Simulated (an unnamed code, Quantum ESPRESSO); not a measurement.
**GaAs (rock salt): bulk modulus from a few volumes**

How stiff is rock salt GaAs under hydrostatic load? Each row scales the relaxed cell evenly and relaxes the atoms. The symmetry of the cell is held, so distortions that would lower it, which this phase may prefer, aren't tested. The phase is followed to these pressures whether or not it stays the stable one.

Calculated with the unnamed code, PBEsol, PAW files of the set soft_1, cutoff 600 eV, Fermi–Dirac smearing 0.05 eV, k-mesh 14×14×14, no spin polarisation, no spin-orbit coupling.

Reference cell, relaxed at zero pressure with PBEsol (Fm-3m): a = 3.7501 Å, b = 3.7501 Å, c = 3.7501 Å, α = 60.00°, β = 60.00°, γ = 60.00°.

```
atom       x       y       z
  As  0.5000  0.5000  0.5000
  Ga  0.0000  0.0000  0.0000
```

```csv
V (Å³/atom),V/V0,P (GPa),E − E0 (meV/atom)
17.5267,0.9400,5.842,19.2
17.8996,0.9600,3.662,8.2
18.2726,0.9800,1.717,1.9
19.3913,1.0400,−2.924,7.1
19.7642,1.0600,−4.149,15.4
```

V0 = 18.6455 Å³ an atom, where the residual pressure P0 is −0.017 GPa. **Question.** Fit the Birch–Murnaghan law and give the pressure and the energy at V = 19.0184 Å³ an atom, a row left out above.

With the Eulerian strain f = ½[(V0/V)^(2/3) − 1] and F = (P − P0)/[3f(1 + 2f)^(5/2)], the third-order law is the line F = B0 + (3/2) B0 (B′ − 4) f.

```csv
f,F (GPa)
0.02106,83.66
0.01380,83.04
0.00678,82.43
−0.01290,80.17
−0.01905,79.67
```

A straight line through the 5 rows: the means are 0.001938 for f and 81.794 for F, Σ(Δx)² = 0.00119 and ΣΔxΔy = 0.1222, so the slope is 0.1222/0.00119 = 102.66 and the intercept 81.794 − (102.66)(0.001938) = 81.595.

Hence B0 = 81.6 GPa and B′ = 4 + (102.7)/(1.5 × 81.6) = 4.84. For the withheld volume f = −0.00656, F = 80.92 GPa and P = −1.56 GPa. The run itself gives −1.56 GPa, so the estimate misses by 0.00 GPa, a rounding's worth.

Integrating the same law gives E − E0 = (9/2) B0 V0 f²[1 + (B′ − 4) f] + P0(V0 − V), with 1 GPa Å³ = 6.2415 meV: 1.9 meV an atom. The run itself gives 1.9 meV, so the estimate misses by 0.0 meV, a rounding's worth.

The same fit over all rows at other levels or in other programs gives B0 = 82 GPa with PBEsol (Quantum ESPRESSO, PseudoDojo) and 82 GPa with r2SCAN (unnamed code).

Measured cost of this study's runs, whether or not they are used above (GaAs, 2 atoms, k-mesh 14×14×14), on shared hosts:

| program | run | level | cutoff | hardware | runs | wall time |
| --- | --- | --- | --- | --- | --- | --- |
| unnamed code | cell relaxation | PBEsol | 600 eV | 4 threads of Arm Neoverse V1 | 1 | 5.4 s |
| unnamed code | relaxation of atoms | PBEsol | 600 eV | 4 threads of Arm Neoverse V1 | 7 | 2.1 to 2.9 s each |
| unnamed code | cell relaxation | r2SCAN | 600 eV | 4 threads of Arm Neoverse V1 | 1 | 12 s |
| unnamed code | relaxation of atoms | r2SCAN | 600 eV | 4 threads of Arm Neoverse V1 | 7 | 5.6 to 8.2 s each |

[Logs are printed without paths, hosts, clocks, repeated set-up lines and the standing remarks that a program may print on its own settings, such as how far it seeks lower states.]

[This study's Quantum ESPRESSO runs used version 7.5.]
